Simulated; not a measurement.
Entries from a set of simulations; values are calculated unless marked as measured.

BiB (model cell, started as layered BN type): phonons and vibrational spectra. Symmetry: P6_3/mmc, No. 194, hexagonal system. The conventional cell has a = 4.162 Å, b = 4.162 Å, c = 5.333 Å, α = 90.00°, β = 90.00°, γ = 120.00°. Nearest to B lie 5 Bi at 2.40 to 2.67 Å. Nearest to Bi lie 5 B at 2.40 to 2.67 Å. Farther neighbours are not listed. The calculation used DFT LDA, scalar-relativistic, plane waves, PAW, with cutoff 420 eV, 12×12×8 k-mesh, 3×3×2 q-mesh, Methfessel-Paxton occupations, smearing width 0.2 eV in one of its runs. The space group after relaxation (within 0.01 Å) is P6_3/mmc and the volume per atom is 20.0 Å³. The electronic character is no gap on this mesh and the highest optical mode at the zone centre (no LO-TO term) is 476 cm⁻¹. The lowest optical zone-centre mode is -135 cm⁻¹. The lowest mode on the q mesh (acoustic modes at Γ apart) is -135 cm⁻¹, the highest frequency on the path or at a solved wavevector is 476 cm⁻¹ and for “imaginary modes on the 3×3×2 q mesh” the answer is yes. It took 5 runs, 5.5 min in all on 4 threads of Intel Xeon 6975P-C (Granite Rapids), shared host (the runs of this entry). Modes are clearly imaginary (beyond 10i cm⁻¹) at 3 of the 6 irreducible wavevectors, most at Γ (135.1i cm⁻¹), so this structure is not a minimum of the energy. The optical modes at Γ span -135 to 476 cm⁻¹ (negative means imaginary). The structure was built from a prototype and need not be the compound's stable phase. The program's warnings: phonon interpolation lacks quadrupole term and vibrations at or below zero. With no gap, or one that is small against the smearing, the frequencies hang on the k mesh and the smearing, most of all near Kohn anomalies. Spin-orbit coupling is left out, which can matter for the heavy elements here. The starting cell was built on a prototype and not taken from a measurement, so the phase need not exist. These are harmonic frequencies at zero temperature: anharmonic shifts, linewidths and thermal expansion are left out.

```
B Bi
1.0
     4.16248    0.00000    0.00000
    -2.08124    3.60481    0.00000
     0.00000    0.00000    5.33264
B Bi
2 2
Direct
  0.33333 0.66667 0.25000
  0.66667 0.33333 0.75000
  0.66667 0.33333 0.25000
  0.33333 0.66667 0.75000
```

[Logs are printed without paths, hosts, clocks, repeated set-up lines and the standing remarks that a program may print on its own settings, such as how far it seeks lower states.]

[Hosts, paths, dates, database ids (printed as entryN), source tags and the programs' standing remarks are cut or masked in the printed files.]
